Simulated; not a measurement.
Computed results, one entry a study.

**Mg6TlCd: relaxing a made-up structure**

The structure is orthorhombic, space group Amm2 (No. 38). The conventional cell has a = 5.256 Å, b = 6.289 Å, c = 11.179 Å, α = 90.00°, β = 90.00°, γ = 90.00°. Nearest to Tl lie 10 Mg at 3.15 to 3.24 Å and 2 Cd at 3.40 Å. Nearest to Cd lie 10 Mg at 3.07 to 3.34 Å and 2 Tl at 3.40 Å. Mg has 2 Cd at 3.15 Å and 10 Mg at 3.17 to 3.24 Å nearest. Mg has 2 Cd at 3.07 to 3.34 Å and 8 Mg at 3.11 to 3.28 Å and 2 Tl at 3.17 Å nearest. Mg has 2 Tl at 3.15 Å and 10 Mg at 3.16 to 3.25 Å nearest. Nearest to Mg lie 8 Mg at 3.13 to 3.28 Å and 2 Cd at 3.13 Å and 2 Tl at 3.18 to 3.24 Å. Farther neighbours are not listed.

```xyz
8
Lattice="5.2557 0.0000 0.0000 0.0000 3.1446 5.5895 0.0000 -3.1446 5.5895" Properties=species:S:1:pos:R:3 pbc="T T T"
Tl    0.0000    0.0000    9.4224
Cd    2.6278    0.0000    7.2710
Mg    2.6278    0.0000    1.8603
Mg    2.6278    1.5557    4.6223
Mg    2.6278   -1.5557    4.6223
Mg    0.0000    0.0000    3.7372
Mg    0.0000    1.5635    6.5874
Mg    0.0000   -1.5635    6.5874
```

- method: DFT, PBE, plane-wave PAW, files of the set soft_1, scalar-relativistic, no spin, cell and ions relaxed at zero pressure; PAW set soft_1 (and 1 further level or step)
- program: unnamed code
- settings of one run: cutoff 420 eV, 5×5×5 k-mesh, Fermi-Dirac occupations, smearing width 0.05 eV, PAW set soft 1
- cost: 2 runs, 49 s in all on 4 threads of Intel Xeon 6975P-C (Granite Rapids), shared host (the runs of this entry)
- notes: Bands cross the Fermi level, so it is a metal or semimetal at this level. The electron count is odd, which forces that without spin polarisation or a larger cell. Spin-orbit coupling is left out, which can matter for elements this heavy.
- space group, relaxed: Amm2
- conventional cell: a = 5.256, b = 6.289, c = 11.179 Å; α = 90.0°, β = 90.0°, γ = 90.0°
- volume per atom: 23.09 Å³ (guess 23.12)

Mg6TlCd relaxes to Amm2 with a = 5.256, b = 6.289 and c = 11.179 Å. The guessed volume was near the relaxed one.

[Logs are printed without paths, hosts, clocks, repeated set-up lines and the standing remarks that a program may print on its own settings, such as how far it seeks lower states.]

[Hosts, paths, dates, database ids (printed as entryN), source tags and the programs' standing remarks are cut or masked in the printed files.]
